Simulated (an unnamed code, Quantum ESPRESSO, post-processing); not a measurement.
# honeycomb AsN, layer by layer, part 5 of 8

What does each added layer of honeycomb AsN bring in screening, and what does it do to the gap?

Quantum ESPRESSO 7.5; plane-wave DFT, PBEsol, GBRV ultrasoft pseudopotentials; geometry by the unnamed code with PAW datasets.

So far. Step 7 (Band structure, 1 layer: no field): Along this path the valence top lies between K and Γ and the conduction bottom at M. Step 13 (Electrostatic potential, 2 layers): The slope in the vacuum is 0.100 eV/Å for an applied 0.10 V/Å, as it should be.

## (14) Bands along a path, 2 layers: no field

The input, n2.f0.bands.in:

```
&control
  prefix = 'n2.f0.bands'
  outdir = './out'
  pseudo_dir = './pseudo'
  calculation = 'bands'
  tefield = .true.
  dipfield = .true.
/
&system
  ibrav = 0
  nat = 4
  ntyp = 2
  ecutwfc = 40
  ecutrho = 200
  occupations = 'smearing'
  smearing = 'fd'
  degauss = 0.004
  edir = 3
  emaxpos = 0.97
  eopreg = 0.04
  eamp = 0.0
  nbnd = 14
/
&electrons
  conv_thr = 1e-07
  mixing_beta = 0.4
  electron_maxstep = 120
  mixing_mode = 'local-TF'
/
ATOMIC_SPECIES
  N   14.0070  n_pbesol_v1.2.uspp.F.UPF
  As  74.9216  as_pbesol_v1.uspp.F.UPF
CELL_PARAMETERS angstrom
  2.95086035603057 -0.00000000000000 -0.00000000000000
  -1.47543017801528 2.55552003134287 0.00000000000000
  -0.00000000000000 -0.00000000000000 22.24000000000000
ATOMIC_POSITIONS crystal
  N   0.666666666667 0.333333333333 0.377285753652
  As  0.333333333333 0.666666666667 0.420156504487
  N   0.333333333333 0.666666666667 0.579782477868
  As  0.666666666667 0.333333333333 0.622775263993
K_POINTS crystal_b
4
  0.0000000000 0.0000000000 0.0000000000 12
  0.5000000000 0.0000000000 0.0000000000 12
  0.3333333333 0.3333333333 0.0000000000 12
  0.0000000000 0.0000000000 0.0000000000 1
```

On the command line:

```bash
> cp -r out/n2.f0.save out/n2.f0.bands.save
> cp out/n2.f0.xml out/n2.f0.bands.xml
> OMP_NUM_THREADS=1 mpirun -n 4 pw.x -nk 4 -in n2.f0.bands.in > n2.f0.bands.out
```

What it wrote:

```text
[banner, memory and clock lines left out]
Program PWSCF v.7.5 starts

          URL

     Presently no symmetry can be used with electric field

     Atomic positions and unit cell read from directory:
     ./out/n2.f0.bands.save/

     G-vector sticks info

     bravais-lattice index     =            0
     lattice parameter (alat)  =       5.5763  a.u.
     unit-cell volume          =    1131.7730 (a.u.)^3
     number of atoms/cell      =            4
     number of atomic types    =            2
     number of electrons       =        20.00
     number of Kohn-Sham states=           14
     kinetic-energy cutoff     =      40.0000  Ry
     charge density cutoff     =     200.0000  Ry
     Exchange-correlation= SLA  PW   PSX  PSC
                           (   1   4  10   8   0   0   0)

     celldm(1)=   5.576318  celldm(2)=   0.000000  celldm(3)=   0.000000
     celldm(4)=   0.000000  celldm(5)=   0.000000  celldm(6)=   0.000000

     crystal axes: (cart. coord. in units of alat)
               a(1) = (   1.000000  -0.000000  -0.000000 )
               a(2) = (  -0.500000   0.866025   0.000000 )
               a(3) = (  -0.000000  -0.000000   7.536785 )

     reciprocal axes: (cart. coord. in units 2 pi/alat)
               b(1) = (  1.000000  0.577350  0.000000 )
               b(2) = (  0.000000  1.154701  0.000000 )
               b(3) = (  0.000000  0.000000  0.132683 )

     PseudoPot. # 1 for N  read from file:
     ./pseudo/n_pbesol_v1.2.uspp.F.UPF
     Pseudo is Ultrasoft + core correction, Zval =  5.0
     Generated by new atomic code, or converted to UPF format
     Using radial grid of  729 points,  4 beta functions with:
                l(1) =   0
                l(2) =   0
                l(3) =   1
                l(4) =   1
     Q(r) pseudized with  8 coefficients,  rinner =    0.900   0.900   0.900

     PseudoPot. # 2 for As read from file:
     ./pseudo/as_pbesol_v1.uspp.F.UPF
     Pseudo is Ultrasoft + core correction, Zval =  5.0
     Generated by new atomic code, or converted to UPF format
     Using radial grid of  875 points,  6 beta functions with:
                l(1) =   0
                l(2) =   0
                l(3) =   1
                l(4) =   1
                l(5) =   2
                l(6) =   2
     Q(r) pseudized with  8 coefficients,  rinner =    1.300   1.300   1.300
                                                       1.300   1.300

     atomic species   valence    mass     pseudopotential
     N                 5.00    14.00700     N ( 1.00)
     As                5.00    74.92160     As( 1.00)

     No symmetry found

   Cartesian axes

     site n.     atom                  positions (alat units)
         1        N      tau(   1) = (   0.5000000   0.2886751   2.8435216  )
         2        As     tau(   2) = (  -0.0000000   0.5773503   3.1666292  )
         3        N      tau(   3) = (  -0.0000000   0.5773503   4.3696959  )
         4        As     tau(   4) = (   0.5000000   0.2886751   4.6937233  )

     number of k points=    37  Fermi-Dirac smearing, width (Ry)=  0.0040
                       cart. coord. in units 2pi/alat
        k(    1) = (   0.0000000   0.0000000   0.0000000), wk =   0.0540541
        k(    2) = (   0.0416667   0.0240563   0.0000000), wk =   0.0540541
        k(    3) = (   0.0833333   0.0481125   0.0000000), wk =   0.0540541
        k(    4) = (   0.1250000   0.0721688   0.0000000), wk =   0.0540541
        k(    5) = (   0.1666667   0.0962250   0.0000000), wk =   0.0540541
        k(    6) = (   0.2083333   0.1202813   0.0000000), wk =   0.0540541
        k(    7) = (   0.2500000   0.1443376   0.0000000), wk =   0.0540541
        k(    8) = (   0.2916667   0.1683938   0.0000000), wk =   0.0540541
        k(    9) = (   0.3333333   0.1924501   0.0000000), wk =   0.0540541
        k(   10) = (   0.3750000   0.2165064   0.0000000), wk =   0.0540541
        k(   11) = (   0.4166667   0.2405626   0.0000000), wk =   0.0540541
        k(   12) = (   0.4583333   0.2646189   0.0000000), wk =   0.0540541
        k(   13) = (   0.5000000   0.2886751   0.0000000), wk =   0.0540541
        k(   14) = (   0.4861111   0.3127314   0.0000000), wk =   0.0540541
        k(   15) = (   0.4722222   0.3367877   0.0000000), wk =   0.0540541
        k(   16) = (   0.4583333   0.3608439   0.0000000), wk =   0.0540541
        k(   17) = (   0.4444444   0.3849002   0.0000000), wk =   0.0540541
        k(   18) = (   0.4305556   0.4089564   0.0000000), wk =   0.0540541
        k(   19) = (   0.4166667   0.4330127   0.0000000), wk =   0.0540541
        k(   20) = (   0.4027778   0.4570690   0.0000000), wk =   0.0540541
        k(   21) = (   0.3888889   0.4811252   0.0000000), wk =   0.0540541
        k(   22) = (   0.3750000   0.5051815   0.0000000), wk =   0.0540541
        k(   23) = (   0.3611111   0.5292377   0.0000000), wk =   0.0540541
        k(   24) = (   0.3472222   0.5532940   0.0000000), wk =   0.0540541
        k(   25) = (   0.3333333   0.5773503   0.0000000), wk =   0.0540541
        k(   26) = (   0.3055556   0.5292377   0.0000000), wk =   0.0540541
        k(   27) = (   0.2777778   0.4811252   0.0000000), wk =   0.0540541
        k(   28) = (   0.2500000   0.4330127   0.0000000), wk =   0.0540541
        k(   29) = (   0.2222222   0.3849002   0.0000000), wk =   0.0540541
        k(   30) = (   0.1944444   0.3367877   0.0000000), wk =   0.0540541
        k(   31) = (   0.1666667   0.2886751   0.0000000), wk =   0.0540541
        k(   32) = (   0.1388889   0.2405626   0.0000000), wk =   0.0540541
        k(   33) = (   0.1111111   0.1924501   0.0000000), wk =   0.0540541
        k(   34) = (   0.0833333   0.1443376   0.0000000), wk =   0.0540541
        k(   35) = (   0.0555556   0.0962250   0.0000000), wk =   0.0540541
        k(   36) = (   0.0277778   0.0481125   0.0000000), wk =   0.0540541
        k(   37) = (   0.0000000   0.0000000   0.0000000), wk =   0.0540541

     Dense  grid:    54225 G-vectors     FFT dimensions: (  25,  25, 192)

     Smooth grid:    38773 G-vectors     FFT dimensions: (  24,  24, 180)

     The potential is recalculated from file :
     ./out/n2.f0.bands.save/charge-density

     negative rho (up, down):  3.110E-04 0.000E+00

     Adding external electric field

     Computed dipole along edir(3) :
        Dipole                0.2553 Ry au,          0.6489 Debye
        Dipole field          0.0028 Ry au,

        Potential amp.       -0.2287 Ry
        Total length         40.3464 bohr

     Starting wfcs are   16 randomized atomic wfcs

     Band Structure Calculation
     Davidson diagonalization with overlap

     ethr =  5.00E-10,  avg # of iterations = 53.7

     End of band structure calculation

          k = 0.0000 0.0000 0.0000 (  4897 PWs)   bands (ev):

   -20.8665 -19.4292 -10.7191  -9.2198  -4.5128  -4.5128  -3.5736  -3.0729
    -3.0729  -1.8039  -0.2886   1.3539   2.5595   3.4902

          k = 0.0417 0.0241 0.0000 (  4885 PWs)   bands (ev):

   -20.8346 -19.3973 -10.7009  -9.2024  -4.7390  -4.5559  -3.5306  -3.2946
    -3.1161  -1.7618  -0.1341   1.5049   2.6021   3.3486

          k = 0.0833 0.0481 0.0000 (  4873 PWs)   bands (ev):

   -20.7393 -19.3019 -10.6503  -9.1545  -5.2878  -4.6788  -3.8458  -3.4426
    -3.2394  -1.6823   0.2365   1.8670   2.7109   3.0090

          k = 0.1250 0.0722 0.0000 (  4873 PWs)   bands (ev):

   -20.5815 -19.1440 -10.5815  -9.0912  -5.9831  -4.8647  -4.5395  -3.4258
    -3.3504  -1.6030   0.6297   2.2046   2.5326   3.0085

          k = 0.1667 0.0962 0.0000 (  4876 PWs)   bands (ev):

   -20.3630 -18.9254 -10.5268  -9.0461  -6.7003  -5.2545  -5.0916  -3.6533
    -3.2542  -1.5327   0.7871   2.1602   2.3923   3.3069

          k = 0.2083 0.1203 0.0000 (  4870 PWs)   bands (ev):

   -20.0869 -18.6491 -10.5518  -9.0860  -7.3236  -5.8713  -5.3375  -3.8999
    -3.1677  -1.4842   0.5306   2.0068   2.2910   3.6739

          k = 0.2500 0.1443 0.0000 (  4846 PWs)   bands (ev):

   -19.7580 -18.3199 -10.7565  -9.3057  -7.7266  -6.2592  -5.5831  -4.1460
    -3.1167  -1.4819   0.0881   1.5449   2.4901   4.0594

          k = 0.2917 0.1684 0.0000 (  4832 PWs)   bands (ev):

   -19.3839 -17.9454 -11.1932  -9.7505  -7.8362  -6.3509  -5.8128  -4.3762
    -3.1403  -1.5597  -0.3393   1.1051   2.6433   4.1875

          k = 0.3333 0.1925 0.0000 (  4820 PWs)   bands (ev):

   -18.9774 -17.5385 -11.7883 -10.3493  -7.7027  -6.2072  -6.0146  -4.5784
    -3.2798  -1.7452  -0.6716   0.7671   2.6984   4.2014

          k = 0.3750 0.2165 0.0000 (  4826 PWs)   bands (ev):

   -18.5609 -17.1213 -12.4231 -10.9863  -7.4293  -6.1797  -5.9305  -4.7438
    -3.5437  -2.0337  -0.8872   0.5521   2.6858   4.1948

          k = 0.4167 0.2406 0.0000 (  4810 PWs)   bands (ev):

   -18.1736 -16.7332 -12.9958 -11.5608  -7.1055  -6.3017  -5.6071  -4.8660
    -3.8785  -2.3762  -1.0032   0.4367   2.6539   4.1802

          k = 0.4583 0.2646 0.0000 (  4820 PWs)   bands (ev):

   -17.8814 -16.4403 -13.4088 -11.9750  -6.8250  -6.3765  -5.3282  -4.9409
    -4.1778  -2.6761  -1.0549   0.3838   2.6308   4.1317

          k = 0.5000 0.2887 0.0000 (  4852 PWs)   bands (ev):

   -17.7691 -16.3277 -13.5628 -12.1295  -6.7073  -6.4018  -5.2116  -4.9662
    -4.3040  -2.8018  -1.0691   0.3688   2.6231   4.1139

          k = 0.4861 0.3127 0.0000 (  4830 PWs)   bands (ev):

   -17.7616 -16.3201 -13.5573 -12.1240  -6.7937  -6.3709  -5.3155  -4.9164
    -4.2999  -2.7971  -1.0235   0.4149   2.6519   4.0943

          k = 0.4722 0.3368 0.0000 (  4822 PWs)   bands (ev):

   -17.7392 -16.2976 -13.5411 -12.1079  -7.0069  -6.3138  -5.5456  -4.8386
    -4.2885  -2.7842  -0.8988   0.5408   2.7385   3.9310

          k = 0.4583 0.3608 0.0000 (  4820 PWs)   bands (ev):

   -17.7024 -16.2608 -13.5153 -12.0821  -7.3012  -6.2519  -5.8471  -4.7612
    -4.2711  -2.7654  -0.7255   0.7158   2.8831   3.6914

          k = 0.4444 0.3849 0.0000 (  4810 PWs)   bands (ev):

   -17.6524 -16.2107 -13.4816 -12.0485  -7.6470  -6.2369  -6.1405  -4.6800
    -4.2499  -2.7434  -0.5413   0.9025   3.0769   3.4216

          k = 0.4306 0.4090 0.0000 (  4808 PWs)   bands (ev):

   -17.5906 -16.1487 -13.4428 -12.0098  -8.0181  -6.5821  -6.0860  -4.5908
    -4.2279  -2.7214  -0.3801   1.0673   3.0910   3.3772

          k = 0.4167 0.4330 0.0000 (  4820 PWs)   bands (ev):

   -17.5193 -16.0772 -13.4024 -11.9696  -8.3911  -6.9548  -5.9932  -4.4918
    -4.2089  -2.7034  -0.2656   1.1869   2.8435   3.6528

          k = 0.4028 0.4571 0.0000 (  4810 PWs)   bands (ev):

   -17.4414 -15.9991 -13.3649 -11.9322  -8.7450  -7.3092  -5.8888  -4.3835
    -4.1974  -2.6937  -0.2086   1.2502   2.6272   3.9495

          k = 0.3889 0.4811 0.0000 (  4802 PWs)   bands (ev):

   -17.3612 -15.9187 -13.3352 -11.9028  -9.0611  -7.6257  -5.7765  -4.2683
    -4.1981  -2.6970  -0.2061   1.2597   2.4653   3.9059

          k = 0.3750 0.5052 0.0000 (  4824 PWs)   bands (ev):

   -17.2842 -15.8415 -13.3175 -11.8853  -9.3227  -7.8876  -5.6618  -4.2148
    -4.1509  -2.7164  -0.2423   1.2303   2.3592   3.7936

          k = 0.3611 0.5292 0.0000 (  4828 PWs)   bands (ev):

   -17.2177 -15.7747 -13.3131 -11.8812  -9.5162  -8.0812  -5.5544  -4.2459
    -4.0413  -2.7507  -0.2935   1.1849   2.2997   3.7278

          k = 0.3472 0.5533 0.0000 (  4830 PWs)   bands (ev):

   -17.1704 -15.7273 -13.3185 -11.8868  -9.6331  -8.1982  -5.4706  -4.2820
    -3.9556  -2.7894  -0.3360   1.1461   2.2732   3.6967

          k = 0.3333 0.5774 0.0000 (  4824 PWs)   bands (ev):

   -17.1525 -15.7092 -13.3235 -11.8919  -9.6714  -8.2365  -5.4361  -4.3005
    -3.9203  -2.8091  -0.3526   1.1308   2.2668   3.6885

          k = 0.3056 0.5292 0.0000 (  4822 PWs)   bands (ev):

   -17.2400 -15.7971 -13.2715 -11.8394  -9.5336  -8.0986  -5.6008  -4.1929
    -4.0880  -2.6970  -0.2812   1.1965   2.2787   3.7082

          k = 0.2778 0.4811 0.0000 (  4826 PWs)   bands (ev):

   -17.5136 -16.0717 -13.0550 -11.6216  -9.1722  -7.7372  -6.0171  -4.5080
    -3.9196  -2.4158  -0.0901   1.3692   2.3051   3.7536

          k = 0.2500 0.4330 0.0000 (  4814 PWs)   bands (ev):

   -17.9328 -16.4920 -12.6565 -11.2212  -8.6603  -7.2254  -6.5208  -5.0142
    -3.6046  -2.0903   0.1568   1.5858   2.3744   3.8327

          k = 0.2222 0.3849 0.0000 (  4822 PWs)   bands (ev):

   -18.4250 -16.9852 -12.1250 -10.6876  -8.0583  -7.0003  -6.6214  -5.4958
    -3.3305  -1.7988   0.3984   1.8013   2.5248   3.7014

          k = 0.1944 0.3368 0.0000 (  4824 PWs)   bands (ev):

   -18.9298 -17.4908 -11.5363 -10.0962  -7.5308  -7.2496  -6.0659  -5.7803
    -3.1479  -1.5868   0.6183   2.0216   2.7301   3.2813

          k = 0.1667 0.2887 0.0000 (  4835 PWs)   bands (ev):

   -19.4079 -17.9695 -10.9957  -9.5507  -7.6107  -6.6826  -6.1283  -5.2442
    -3.0771  -1.4728   0.8466   2.2610   2.6774   3.1329

          k = 0.1389 0.2406 0.0000 (  4855 PWs)   bands (ev):

   -19.8357 -18.3977 -10.6360  -9.1802  -7.4694  -6.0571  -6.0037  -4.6171
    -3.1033  -1.4486   1.1021   2.2229   2.5885   3.2954

          k = 0.1111 0.1925 0.0000 (  4871 PWs)   bands (ev):

   -20.1985 -18.7607 -10.5161  -9.0432  -6.9838  -5.5353  -5.5000  -4.0632
    -3.1907  -1.4890   1.2260   1.9989   2.8012   3.2685

          k = 0.0833 0.1443 0.0000 (  4885 PWs)   bands (ev):

   -20.4874 -19.0499 -10.5500  -9.0634  -6.2655  -5.0609  -4.8209  -3.6225
    -3.3027  -1.5652   0.8909   2.2516   2.6064   3.0217

          k = 0.0556 0.0962 0.0000 (  4885 PWs)   bands (ev):

   -20.6970 -19.2596 -10.6298  -9.1354  -5.4791  -4.7514  -4.0362  -3.4142
    -3.3122  -1.6564   0.3799   2.0056   2.7733   2.8672

          k = 0.0278 0.0481 0.0000 (  4883 PWs)   bands (ev):

   -20.8240 -19.3867 -10.6950  -9.1968  -4.8067  -4.5714  -3.5199  -3.3607
    -3.1317  -1.7503  -0.0863   1.5518   2.6162   3.3044

          k = 0.0000 0.0000 0.0000 (  4897 PWs)   bands (ev):

   -20.8665 -19.4292 -10.7191  -9.2198  -4.5128  -4.5128  -3.5736  -3.0729
    -3.0729  -1.8039  -0.2886   1.3539   2.5595   3.4902

     XML data file, pseudopotentials, collected wavefunctions

```

This step gave:

| Property | Result |
| --- | --- |
| dipole along the normal | 0.1351 e·Å |
| valence top, on the run's zero | -1.449 eV |
| conduction bottom, on the run's zero | -1.069 eV |
| gap by band count | 0.3795 eV |

Band numbers count within the set of bands kept for display. Electronic bands along the path, in eV, zero at the highest filled level of the SCF mesh; v1 is the highest filled band, c1 the lowest empty one:

```tsv
point	v4	v3	v2	v1	c1	c2	c3	c4
Γ	-2.11	-1.61	-1.61	-0.34	1.18	2.82	4.02	4.95
halfway	-4.12	-2.68	-1.65	-0.02	1.55	3.01	3.95	5.52
M	-3.75	-3.50	-2.84	-1.34	0.39	1.83	4.09	5.58
halfway	-4.53	-3.03	-2.75	-1.24	1.20	2.65	4.31	5.12
K	-3.97	-2.84	-2.46	-1.35	1.11	2.59	3.73	5.15
halfway	-4.66	-3.78	-1.61	-0.01	2.31	3.72	4.14	4.60
Γ	-2.11	-1.61	-1.61	-0.34	1.18	2.82	4.02	4.95
```

Along this path the valence top lies between K and Γ and the conduction bottom at M.

## (15) Polarisability from the dipole between 0 and 0.1 V/A, 2 layers

Numbers from this step:

| Quantity | Value |
| --- | --- |
| change of slope in the vacuum | 0.09998 eV/Å |
| polarisability a cell | 4.261 Å³ |
| sheet polarisability 4πα/A | 7.100 Å |

The change of the potential energy, second field less first by z:

z (Å), change of the potential energy, second field less first (eV) and a bar from the least value:
```
      0.0     -0.404 #######
      0.5     -0.732 
      1.0     -0.682 #
      1.5     -0.632 ##
      2.0     -0.582 ###
      2.5     -0.532 ####
      3.0     -0.482 #####
      3.5     -0.432 ######
      4.0     -0.382 ########
      4.5     -0.332 #########
      5.0     -0.282 ##########
      5.5     -0.233 ###########
      6.0     -0.183 ############
      6.5     -0.135 #############
      7.0     -0.090 ##############
      7.5     -0.053 ###############
      8.0     -0.033 ###############
      8.5     -0.024 ###############
      9.0     -0.022 ###############
      9.5     -0.020 ###############
     10.0     -0.017 ###############
     10.5     -0.012 ################
     11.0     -0.003 ################
     11.5      0.010 ################
     12.0      0.023 ################
     12.5      0.030 ################
     13.0      0.032 #################
     13.5      0.033 #################
     14.0      0.035 #################
     14.5      0.040 #################
     15.0      0.052 #################
     15.5      0.077 #################
     16.0      0.116 ##################
     16.5      0.161 ###################
     17.0      0.209 ####################
     17.5      0.258 #####################
     18.0      0.308 ######################
     18.5      0.358 ########################
     19.0      0.408 #########################
     19.5      0.458 ##########################
     20.0      0.508 ###########################
     20.5      0.558 ############################
     21.0      0.608 #############################
     21.5      0.658 ##############################
     22.0     -0.019 ###############
```

[end of part 5 of 8]

[Logs are printed without paths, hosts, clocks, repeated set-up lines and the standing remarks that a program may print on its own settings, such as how far it seeks lower states.]

[Hosts, paths, dates, database ids (printed as entryN), source tags and the programs' standing remarks are cut or masked in the printed files.]

[Maps of the electrostatic potential energy from the unnamed code leave out the sawtooth potential of an applied field or a dipole correction, so their vacuum need not be flat; planar profiles and work functions include it.]
